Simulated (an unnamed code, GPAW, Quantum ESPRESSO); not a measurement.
# Cd6SeS5 (S on 83 % of the Se sites, one arrangement): spectral function in the small cell's zone

Aim: the bands of Cd6SeS5 (S on 83 % of the Se sites, one arrangement) unfolded onto the small cell's zone, to see what the second element does to them. Spin–orbit coupling is left out of the bands unless a step names it.

Main program and level: unnamed code, Quantum ESPRESSO 7.5 and GPAW 26.7.0; DFT, LDA, plane-wave PAW, default files, scalar-relativistic, in the first sound run; inputs show where later runs differ.

The structure was built from a prototype and need not be the compound's stable phase.

### Step 1. The starting structure

The structure is monoclinic, space group C2/m (No. 12). The conventional cell has a = 6.781 Å, b = 11.745 Å, c = 6.781 Å, α = 90.00°, β = 109.47°, γ = 90.00°. Nearest to Cd lie 5 S at 2.71 to 2.79 Å and 1 Se at 2.83 Å. Cd has 5 S at 2.71 to 2.78 Å and 1 Se at 2.83 Å nearest. Nearest to S lie 6 Cd at 2.71 to 2.79 Å. S has 6 Cd at 2.75 to 2.76 Å nearest. Se has 6 Cd at 2.83 Å nearest. Nearest to S lie 6 Cd at 2.71 to 2.78 Å. It derives from CdSe. How the cell was made: substitutional alloy; site: Se; solute: S; fraction 0.8333; sites picked by the rule 'layered', which a small cell need not show; lattice typed at the start. Farther neighbours and most contacts between anions are not listed.

### Step 2. Effective bands

The supercell folds the bands of 6 small cells together. Projecting each state on the small cell's wave vectors undoes that and gives the initial-state part of what angle-resolved photoemission maps, without matrix elements.

input.yaml reads:

```yaml
crystal:
  lattice:
    - [2.76833325, -2.76833325, -5.5366665]
    - [2.76833325, 5.5366665, 2.76833325]
    - [2.76833325, -2.76833325, 5.5366665]
  atoms:
    - { symbol: Cd, position: [0.6583759056, 0.3333333333, 0.0021776546] }
    - { symbol: Cd, position: [0.4900180588, -0.0089466003, 0.4973588267] }
    - { symbol: Cd, position: [0.8322979925, 0.675613267, 0.4973588267] }
    - { symbol: Cd, position: [0.0010353409, -0.0089466003, 0.0026411733] }
    - { symbol: Cd, position: [0.3433152745, 0.675613267, 0.0026411733] }
    - { symbol: Cd, position: [0.1749574278, 0.3333333333, 0.4978223454] }
    - { symbol: S, position: [0.7497630819, -0.0004738363, 0.25] }
    - { symbol: S, position: [0.5830189014, 0.6660378029, 0.75] }
    - { symbol: Se, position: [0.9166666667, 0.3333333333, 0.75] }
    - { symbol: S, position: [0.0835702515, 0.667140503, 0.25] }
    - { symbol: S, position: [0.4166666667, 0.3333333333, 0.25] }
    - { symbol: S, position: [0.2503144319, 0.0006288638, 0.75] }
kpoints:
  mp_grid: { grid: [6, 6, 6] }
scf:
  occupations: { method: fermi_dirac, width: 0.05 }
  n_extra_bands: 14
hamiltonian:
  xc: lda
  pseudopotentials: { kind: paw }
output:
  forces: true
  stress: true
  efg: { contact_densities: true }
  dos:
    projected: true
    de: 0.05
    e_range: [-30, 12]
    method: { smearing: { sigma: 0.1, scheme: gaussian } }
  eigenstates:
    kpoints:
      - [0.0, 0.0, 0.0]
      - [-0.05, 0.1, -0.05]
      - [-0.1, 0.2, -0.1]
      - [-0.15, 0.3, -0.15]
      - [-0.2, 0.4, -0.2]
      - [-0.25, 0.5, -0.25]
      # [... 33 more points ...]
      - [-0.375, 0.125, -0.375]
      - [-0.4375, 0.0625, -0.4375]
    e_range: [-9.0, 4.0]
    unfold: { supercell_matrix: [[-2, 0, 1], [1, 0, 1], [0, 2, -1]] }
```

Command:

```bash
dft run input.yaml --threads 8 --pin off --max-ram 22528MiB --backend cpu --events-out ev --progress --plain --runs-dir out
```

Numbers of over 12 decimals in the logs are rounded to 6 here.

The log of the run:

```text
scf.n_extra_bands = 14 over 83 filled bands (N_el = 166.0): the run solves 97 bands
Cd: output.efg is read without spin–orbit coupling, which moves field gradients at and beside such atoms by some per cent and up to a factor of two; PAW files take it under magnetization.noncollinear and magnetization.spin_orbit
Engine: dft, aarch64-unknown-linux-gnu
Pseudopotentials: kind: paw
Pseudopotential: Cd, paw, valence charge 20, recommended cutoff 420 eV (normal), Cd.paw
Pseudopotential: S, paw, valence charge 6, recommended cutoff 420 eV (normal), S.paw
Pseudopotential: Se, paw, valence charge 16, recommended cutoff 420 eV (normal), Se.paw
Functional definition: SPW92
  exchange = slater_x
  correlation = pw_c
Crystal: 12 atoms, lattice volume = 254.587 Å³
Basis set: ecut = 420 eV, 4985 PW (Γ)
Bands: 97, of which v1, the nominal top of the filled ones, is band 83 counted from 1 (82 counted from 0)
Symmetry: 4 space group operations
Space group: C2/m (ITA 12), of the structure as read, at distance tolerance 6.3e-5 Å
k-points: 68 of 216
Non-local potential: Cd, projectors of the file, l = 0: 3, l = 1: 2, l = 2: 2, l = 3: 1
Non-local potential: S, projectors of the file, l = 0: 2, l = 1: 2, l = 2: 2
Non-local potential: Se, projectors of the file, l = 0: 2, l = 1: 2, l = 2: 3, l = 3: 1
PAW form: soft (Blöchl's): semilocal exchange-correlation on the pseudo side does not see the compensation charge
PAW frozen core: Cd, regenerated for the run's functional, and the local potential with it (the file was generated under x = pbe(κ = 0.804, μ = 0.219515), c = pbe(β = 0.066725))
PAW frozen core: S, regenerated for the run's functional, and the local potential with it (the file was generated under x = pbe(κ = 0.804, μ = 0.219515), c = pbe(β = 0.066725))
PAW frozen core: Se, regenerated for the run's functional, and the local potential with it (the file was generated under x = pbe(κ = 0.804, μ = 0.219515), c = pbe(β = 0.066725))
PAW one-centre angular grid: Cd, 590 points (default); XC on 64 Gauss nodes
PAW one-centre angular grid: S, 110 points (default); XC on 64 Gauss nodes
PAW one-centre angular grid: Se, 590 points (default); XC on 64 Gauss nodes
Initial density: superposition of atomic densities (neutral atoms: chi_scale 0, normalization atom), corrected by the library's trained network
Initial wavefunctions: pseudopotential atomic-orbital guess
Functional: x = slater, c = lda
SCF iter   1: F=—  HF=-58444.128392 eV  |F-HF|=—  |Δ(HF+E_count)|=         —  Δρ=8.73e-3  dr2=1.65e-1  ethr=1.77e-3  ⟨swp⟩=5.6  Hψ=21995  notcnv=0  defer=82
preconditioner: auto → Resta (q_TF=auto, 2.541 Å⁻¹)  ε∞=6.0  [insulator: Δε(μ)=0.178 eV  Ē_g=10.854 eV  σ=0.050 eV  W_gap=0.66  n_scr=76 (ndim 8)  ℏωp=24.2 eV  f_vac=0.010  D(μ)=0.84/eV (n_scr^D=0)  ε∞_Penn≈6.0]
SCF iter   2: F=—  HF=-58444.083023 eV  |F-HF|=—  |Δ(HF+E_count)|=   4.54e-2  Δρ=3.55e-3  dr2=2.83e-2  ethr=9.97e-5  ⟨swp⟩=2.0  Hψ=10277  notcnv=0  defer=364
SCF iter   3: F=—  HF=-58444.074998 eV  |F-HF|=—  |Δ(HF+E_count)|=   8.02e-3  Δρ=1.04e-3  dr2=2.02e-3  ethr=1.70e-5  ⟨swp⟩=2.0  Hψ=7346  notcnv=0  defer=364
SCF iter   4: F=—  HF=-58444.074581 eV  |F-HF|=—  |Δ(HF+E_count)|=   4.17e-4  Δρ=2.05e-4  dr2=9.96e-5  ethr=1.22e-6  ⟨swp⟩=2.0  Hψ=9768  notcnv=0  defer=364
SCF iter   5: F=—  HF=-58444.074452 eV  |F-HF|=—  |Δ(HF+E_count)|=   1.29e-4  Δρ=5.72e-5  dr2=6.50e-6  ethr=6.00e-8  ⟨swp⟩=2.0  Hψ=10095  notcnv=0  defer=364
SCF iter   6: F=—  HF=-58444.074455 eV  |F-HF|=—  |Δ(HF+E_count)|=   2.83e-6  Δρ=1.50e-5  dr2=9.19e-7  ethr=3.91e-9  ⟨swp⟩=2.0  Hψ=10120  notcnv=0  defer=364
SCF iter   7: F=—  HF=-58444.074455 eV  |F-HF|=—  |Δ(HF+E_count)|=   5.25e-7  Δρ=6.31e-6  dr2=1.24e-7  ethr=5.54e-10  ⟨swp⟩=2.0  Hψ=10120  notcnv=0  defer=364
SCF iter   8: F=-58444.074455 eV  HF=-58444.074455 eV  |F-HF|=3.06e-10  |Δ(HF+E_count)|=   1.68e-8  Δρ=1.51e-6  dr2=5.27e-9  ethr=6.02e-11  ⟨swp⟩=8.6  Hψ=22998  notcnv=0
SCF 1 converged in 8 iterations: F = -58444.074455 eV  dr2 = 5.27e-9
  greatest PAW one-centre occupation: 1.000 electrons in one spin orbital (limit 2), on the Cd atom at site 4 (counted from 0), in its partial waves of l = 0
NSCF: frozen V_eff on 41 k-points
SCF converged after 8 iterations
Free energy (F): -58444.074455 eV
Harris-Foulkes:  -58444.074455 eV  (|F-HF|=3.06e-10)
Internal energy: -58444.067210 eV  (E = F + TS)
E sigma→0 (E₀):  -58444.070832 eV
Entropy (-TS):   -0.007245 eV (-0.604 meV/atom)
Fermi energy:    9.468704 eV
--- Per-component energies (eV) ---
  E_band       = -3071.918948
  E_kinetic    = 3677.332975
  E_local      = -23620.076894  (includes V_loc(G=0)·N_el)
  E_nonlocal   = -191.060465
  E_hartree    = 10996.139117
  E_xc         = -1632.954691
  E_vxc        = -1858.944817  (∫ρ·V_xc dr)
  E_paw        = -28360.691502  (= ΣΔE_a)
  E_vpaw       = -3071.451422  (= ΣTr[D̂ρ^β])
  E_aug_tail   = -0.000522  (compensation charges beyond the density's cutoff)
  E_ewald      = -19320.337991
  E_core_change = 7.582763  (= ΣΔE_core)
  E_smearing   = -0.007245  (= −TS)
  E_closure    = 0.000000  (closes the sum)
  Σ components = -58444.074455   (vs F -58444.074455, Δ=0.00e0)
--- Forces (eV/Å), atoms counted from 1 ---
  atom   1  Cd     0.00591075    -0.00591075     0.00830088
  atom   2  Cd    -0.00220357     0.02175144    -0.01441374
  atom   3  Cd    -0.02175144     0.00220357    -0.01441374
  atom   4  Cd     0.02175144    -0.00220357     0.01441374
  atom   5  Cd     0.00220357    -0.02175144     0.01441374
  atom   6  Cd    -0.00591075     0.00591075    -0.00830088
  atom   7  S     -0.02880171    -0.02880171     0.00000000
  atom   8  S     -0.01543446    -0.01543446     0.00000000
  atom   9  Se     0.00000000     0.00000000     0.00000000
  atom  10  S      0.02880171     0.02880171     0.00000000
  atom  11  S      0.00000000     0.00000000     0.00000000
  atom  12  S      0.01543446     0.01543446     0.00000000
  max |Σ_I F_I| component: 5.20e-18 eV/Å
--- Stress (GPa, compression-positive) ---
       -6.360144       0.017718      -0.012833
        0.017718      -6.360144       0.012833
       -0.012833       0.012833      -6.358085
  P = ⅓ Tr σ = -6.3595 GPa (-63.595 kbar)
--- PAW observables at the nuclei: V_zz in 10²¹ V/m², potentials from the cell's mean, atoms counted from 1 ---
  atom   1  Cd V_zz =    -1.036179   η = 0.1846   by run symmetry: allowed
            electrostatic potential = -7706.273785 V   contact ρ = 1031706.389727 e/Å³
  atom   2  Cd V_zz =    -1.172903   η = 0.1218   by run symmetry: allowed
            electrostatic potential = -7706.307272 V   contact ρ = 1031706.593317 e/Å³
  atom   3  Cd V_zz =    -1.172903   η = 0.1218   by run symmetry: allowed
            electrostatic potential = -7706.307272 V   contact ρ = 1031706.593317 e/Å³
  atom   4  Cd V_zz =    -1.172903   η = 0.1218   by run symmetry: allowed
            electrostatic potential = -7706.307272 V   contact ρ = 1031706.593317 e/Å³
  atom   5  Cd V_zz =    -1.172903   η = 0.1218   by run symmetry: allowed
            electrostatic potential = -7706.307272 V   contact ρ = 1031706.593317 e/Å³
  atom   6  Cd V_zz =    -1.036179   η = 0.1846   by run symmetry: allowed
            electrostatic potential = -7706.273785 V   contact ρ = 1031706.389727 e/Å³
  atom   7  S  V_zz =    -0.879117   η = 0.4118   by run symmetry: allowed
            electrostatic potential = -1636.358868 V   contact ρ = 19606.241533 e/Å³
  atom   8  S  V_zz =    +0.739239   η = 0.0539   by run symmetry: allowed
            electrostatic potential = -1636.396279 V   contact ρ = 19606.264833 e/Å³
  atom   9  Se V_zz =    -0.395039   η = 0.4238   by run symmetry: allowed
            electrostatic potential = -4712.204080 V   contact ρ = 261628.416680 e/Å³
  atom  10  S  V_zz =    -0.879117   η = 0.4118   by run symmetry: allowed
            electrostatic potential = -1636.358868 V   contact ρ = 19606.241533 e/Å³
  atom  11  S  V_zz =    -1.441601   η = 0.9633   by run symmetry: allowed
            electrostatic potential = -1636.370991 V   contact ρ = 19606.214492 e/Å³
  atom  12  S  V_zz =    +0.739239   η = 0.0539   by run symmetry: allowed
            electrostatic potential = -1636.396279 V   contact ρ = 19606.264833 e/Å³
--- Band table (eV; the first three rows and the last of 68) ---
  k-point 0: bands = [... 79 lower, 8.5845, 8.6474, 9.3146, 9.3193, 9.7756, 11.8506, 11.8663, 12.5436, ... 10 higher]
  k-point 1: bands = [... 79 lower, 8.6188, 8.6258, 9.2617, 9.2619, 10.5011, 12.1619, 12.2075, 12.2080, ... 10 higher]
  k-point 2: bands = [... 79 lower, 8.7292, 8.7324, 9.1247, 9.1274, 11.5111, 11.8432, 11.8723, 12.5692, ... 10 higher]
  k-point 67: bands = [... 79 lower, 8.3756, 8.8148, 9.0901, 9.2071, 11.0396, 11.5056, 11.9345, 12.8472, ... 10 higher]
```

Run time: 31 s. Hardware: 8 threads of Arm Neoverse V1, shared host; peak memory 1.9 GiB; 3.8 min of CPU time.

In the SCF lines HF is the Harris–Foulkes energy and dr2 the Hartree energy of the density residual, in eV; the loop may stop once dr2 is under the threshold and the program's other checks hold. Hψ counts applications of the Hamiltonian.

Numbers from this step:

* free energy: -58444.0745 eV
* energy at zero smearing: -58444.0708 eV
* smearing term TS: 0.007245 eV
* Fermi energy: 9.469 eV
* symmetry operations: 4
* pressure: -6.359 GPa
* zero of energy: Fermi level
* share of occupied states in no projected shell: 0.0105 of the occupied states in the window
* DOS at the Fermi level: 0.5698 states/eV/cell

A(k,E), total over k along the path and E. Zero: Fermi level.

Values in eV⁻¹, 12 rows by 16 columns, each cell a mean:
```
0.0 0.3 0.0 0.0 0.0 0.0 0.5 0.4 0.0 0.0 0.4 0.8 0.6 0.8 0.5 0.0
0.1 0.5 0.4 0.0 0.0 0.4 0.2 0.0 0.4 0.1 0.4 0.1 0.1 0.1 0.4 0.0
0.5 0.1 0.4 0.0 0.3 0.5 0.0 0.0 0.5 0.5 0.2 0.1 0.0 0.0 0.1 0.3
0.5 0.1 0.1 0.8 0.6 0.0 0.3 0.7 0.3 0.5 0.3 1.3 1.0 0.0 0.0 0.6
2.3 1.4 0.2 0.2 0.1 0.3 0.6 0.4 1.8 2.3 1.5 0.5 0.8 0.5 0.0 0.1
0.4 0.9 1.6 1.6 1.1 0.6 0.2 0.7 0.5 0.3 0.2 0.1 0.1 0.8 0.2 1.1
0.0 0.5 0.6 0.2 0.7 0.4 0.7 0.4 0.3 0.0 0.4 0.0 0.0 0.6 1.9 0.7
0.0 0.0 0.4 0.9 0.9 1.4 0.9 0.6 0.0 0.0 0.3 0.4 0.1 0.6 0.7 0.9
0.0 0.0 0.0 0.1 0.1 0.1 0.1 0.1 0.0 0.0 0.0 0.6 0.8 0.4 0.1 0.1
0.1 0.1 0.1 0.1 0.1 0.1 0.1 0.1 0.1 0.1 0.1 0.1 0.1 0.1 0.1 0.2
1.1 1.3 2.1 2.8 2.6 2.3 1.8 1.4 1.1 1.1 1.2 1.5 1.6 1.9 2.2 2.7
3.4 3.2 2.4 1.7 1.8 2.2 2.7 3.1 3.4 3.4 3.3 3.0 2.9 2.6 2.3 1.8
```
Columns: k along the path (Å⁻¹) from 0 to 5.09 (not evenly spaced); rows upwards: E (eV) from -8.7 to 3.7.

Peaks of A(k,E) at the labelled points: for each region the eleven nearest the zero at most, each over 6 % of that point's highest, and the highest may be left out; weight and spread sum the levels within three half widths or 0.3 eV, so near peaks share levels. Peaks of the spectral function:

| point | weight on | E (eV) | A (1/eV) | weight near the peak | rms spread of levels (eV) |
| --- | --- | --- | --- | --- | --- |
| Γ | total | -7.82 | 15.16 | 4.93 | 0.035 |
| Γ | total | -0.88 | 8.086 | 2.933 | 0.063 |
| Γ | total | 0.3 | 3.2 | 0.987 | 0 |
| X | total | -7.94 | 4.219 | 2.143 | 0.123 |
| X | total | -7.56 | 7.303 | 2.955 | 0.078 |
| X | total | -6.94 | 3.218 | 0.939 | 0 |
| X | total | -4.38 | 3.096 | 0.967 | 0.01 |
| X | total | -2.28 | 6.26 | 1.978 | 0.013 |
| X | total | -0.28 | 3.166 | 0.993 | 0.011 |
| U | total | -7.9 | 6.984 | 3.149 | 0.11 |
| U | total | -7.66 | 6.217 | 3.965 | 0.136 |
| U | total | -7.2 | 3.43 | 0.97 | 0.04 |
| U | total | -3.74 | 5.768 | 1.965 | 0.043 |
| U | total | -1.56 | 3.105 | 0.974 | 0.013 |
| U | total | 1.64 | 3.127 | 0.981 | 0 |
| K | total | -7.9 | 7.054 | 3.165 | 0.11 |
| K | total | -7.66 | 6.052 | 3.971 | 0.137 |
| K | total | -7.2 | 3.391 | 0.971 | 0.044 |
| K | total | -3.76 | 6.006 | 1.972 | 0.022 |
| K | total | -1.56 | 3.09 | 0.97 | 0.008 |
| K | total | 1.64 | 3.125 | 0.983 | 0 |
| L | total | -8.08 | 8.727 | 3.004 | 0.053 |
| L | total | -7.62 | 6.661 | 2.136 | 0.067 |
| L | total | -5.06 | 3.131 | 0.982 | 0 |
| L | total | -0.16 | 6.108 | 1.932 | 0.006 |
| L | total | 3.02 | 2.055 | 0.992 | 0.074 |
| L | total | 3.12 | 2.224 | 0.992 | 0.074 |
| W | total | -7.82 | 7.878 | 4.043 | 0.144 |
| W | total | -7.58 | 4.389 | 3.01 | 0.119 |
| W | total | -7.1 | 3.296 | 0.954 | 0.026 |
| W | total | -3.34 | 6.747 | 2.944 | 0.107 |
| W | total | -3.14 | 4.213 | 2.954 | 0.109 |
| W | total | 2.98 | 2.948 | 0.975 | 0.042 |

The DOS has structure finer than the step of the table below, so its rows give means over 1 eV, whole bins alone (the curve runs from -14.6 to 5.78 eV). Peaks (eV: height): total -11.9: 27.3, -7.9: 118; Cd 4d -7.9: 112; S 3p -4.1: 7.25, -2.2: 6.85, -1.8: 9.43, -1.3: 7.44; S 3s -11.9: 22.7; Cd 5s -4.1: 2.84, 2.8: 2.43, 3.1: 3.44, 3.5: 2.72.

* holds the states left over by the projection beside any projected weight of its own. Table of DOS by E, zero at the Fermi level; means over each step; 7 of 8 lines; values in states/eV/cell:

```csv
E (eV),total,Cd 4d,S 3p,S 3s,Cd 5s,Se 4p,Se 4s
-14,0,0,0,0,0,0,0
-13,1.09,0.00977,0.00544,0.419,0.276,8.7e-4,0.377
-12,10.9,0.737,0.0337,8.03,0.685,0.0113,1.37
-11,2.8e-4,0,0,2.5e-4,0,0,3.1e-6
-10,0,0,0,0,0,0,0
-9,0,0,0,0,0,0,0
-8,53.4,51.5,1.27,0.156,0.165,0.234,0.0309
-7,6.55,5.99,0.100,0.354,0.0188,0.0216,0.0540
-6,0,0,0,0,0,0,0
-5,2.37,0.201,1.15,0.0354,0.769,0.199,0.00561
-4,8.19,0.430,4.46,0.324,1.94,0.856,0.0511
-3,5.18,0.171,3.43,0.152,0.581,0.630,0.0267
-2,8.46,0.264,6.38,0.0606,0.288,1.07,0.0109
-1,8.96,0.374,6.73,0.0260,0.0857,1.41,0.00417
0,3.19,0.161,2.04,0.0179,0.274,0.629,0.00308
1,1.19,0.00338,0.224,0.0495,0.737,0.0541,0.00855
2,2.50,0.0123,0.581,0.0885,1.30,0.125,0.0154
3,5.47,0.0335,1.29,0.161,2.34,0.281,0.0269
4,3.13,0.0104,0.481,0.0502,0.862,0.114,0.00830
5,4.84,0.00623,0.326,0.0193,0.427,0.0661,0.00302
```

Sums over each group's atoms; a table of it gives point samples, which can step over narrow peaks. The DOS of the group by E, zero at the Fermi level; 7 of 12 lines; values in states/eV:

```csv
E (eV),Cd2: Cd 4d,Cd1: Cd 4d,S8: S 3p,S7: S 3p,S11: S 3p,Se9: Se 4p,S8: S 3s
-14,0,0,0,0,0,0,0
-13,3.6e-4,1.7e-4,1.7e-4,1.5e-4,7.7e-5,9.2e-5,0.0450
-12,1.08,0.533,0.0202,0.0253,0.0121,0.0217,6.65
-11,0,0,0,0,0,0,0
-10,0,0,0,0,0,0,0
-9,0,0,0,0,0,0,0
-8,52.0,29.4,1.34,1.33,0.652,0.581,0.0641
-7,1.69,0.801,0.0164,0.0165,0.00817,0.00902,0.131
-6,0,0,0,0,0,0,0
-5,0.151,0.0680,0.392,0.390,0.192,0.169,0.00600
-4,0.353,0.179,2.39,2.40,1.20,1.29,0.163
-3,0.105,0.0532,1.20,1.26,0.656,0.583,0.0723
-2,0.172,0.0873,2.52,2.60,1.30,1.01,0.0182
-1,0.236,0.120,2.58,2.78,1.38,1.44,0.0123
0,0.0388,0.0170,0.260,0.252,0.144,0.228,0.00181
1,0.00206,9.3e-4,0.0948,0.0933,0.0455,0.0550,0.0220
2,0.00956,0.00485,0.281,0.288,0.138,0.153,0.0489
3,0.0296,0.0143,0.642,0.641,0.334,0.348,0.0852
4,0.00383,0.00204,0.105,0.110,0.0520,0.0601,0.0102
5,0.00327,0.00179,0.103,0.105,0.0543,0.0535,0.00652
```

This run's widths, added to any smearing of the DOS itself: Gaussian 0.15 eV, Lorentzian 0.05 eV plus 0.08 an eV of depth. Intensity against binding energy, zero at the Fermi level; values in % of the maximum within 13 eV:

```
binding energy (eV)  21.2 eV  100 eV  1486.7 eV  9251.7 eV
                 -1    0.545   0.575      0.253      0.350
                  0     4.66    4.22      0.909       1.39
                  1     25.0    24.6       3.70       5.65
                  2     22.2    23.0       3.39       5.77
                  3     12.4    13.3       2.62       6.14
                  4     17.4    19.1       4.48       12.5
                  5     6.47    7.13       3.08       6.00
                  6     5.28    5.52       4.89       5.41
                  7     25.5    26.3       25.7       26.8
                  8     85.7    85.7       85.2       85.3
                  9     9.87    10.4       9.93       10.6
                 10     3.02    4.21       3.38       4.84
                 11        -    5.66       2.92       7.82
                 12        -    17.6       6.92       27.4
                 13        -    5.23       2.31       9.63
                 14        -    1.67      0.853       2.70
```

Maxima picked by a test of local sharpness, so broad peaks and shoulders can be missing; peaks within 0.45 eV of a curve's cut are left out. Valence peaks, by row:

```csv
photon energy (eV),binding energy (eV),height (% of the maximum within 13 eV),main shell,its share (%)
21.2,7.8,100,Cd 4d,96.43
21.2,4.1,18.14,S 3p,64.76
21.2,1.8,24.85,S 3p,71.81
21.2,0.4,22.99,S 3p,61.19
100,11.95,17.77,S 3s,80.93
100,7.8,100,Cd 4d,95.38
100,4.1,20,S 3p,76.69
100,1.8,25.66,S 3p,90.76
100,1.2,25.35,S 3p,91.02
1487,11.95,6.985,S 3s,60.81
1487,7.8,100,Cd 4d,99.27
1487,4.15,4.729,Cd 4d,45.23
9252,12,27.53,S 3s,62.66
9252,7.8,100,Cd 4d,97.36
9252,4.15,13.32,Cd 5s,54.61
9252,1.8,6.228,Se 4p,33.49
```

[end of part 1 of 7]

[Logs are printed without paths, hosts, clocks, repeated set-up lines and the standing remarks that a program may print on its own settings, such as how far it seeks lower states.]

[Hosts, paths, dates, database ids (printed as entryN), source tags and the programs' standing remarks are cut or masked in the printed files.]

[Maps of the electrostatic potential energy from the unnamed code leave out the sawtooth potential of an applied field or a dipole correction, so their vacuum need not be flat; work functions include it.]
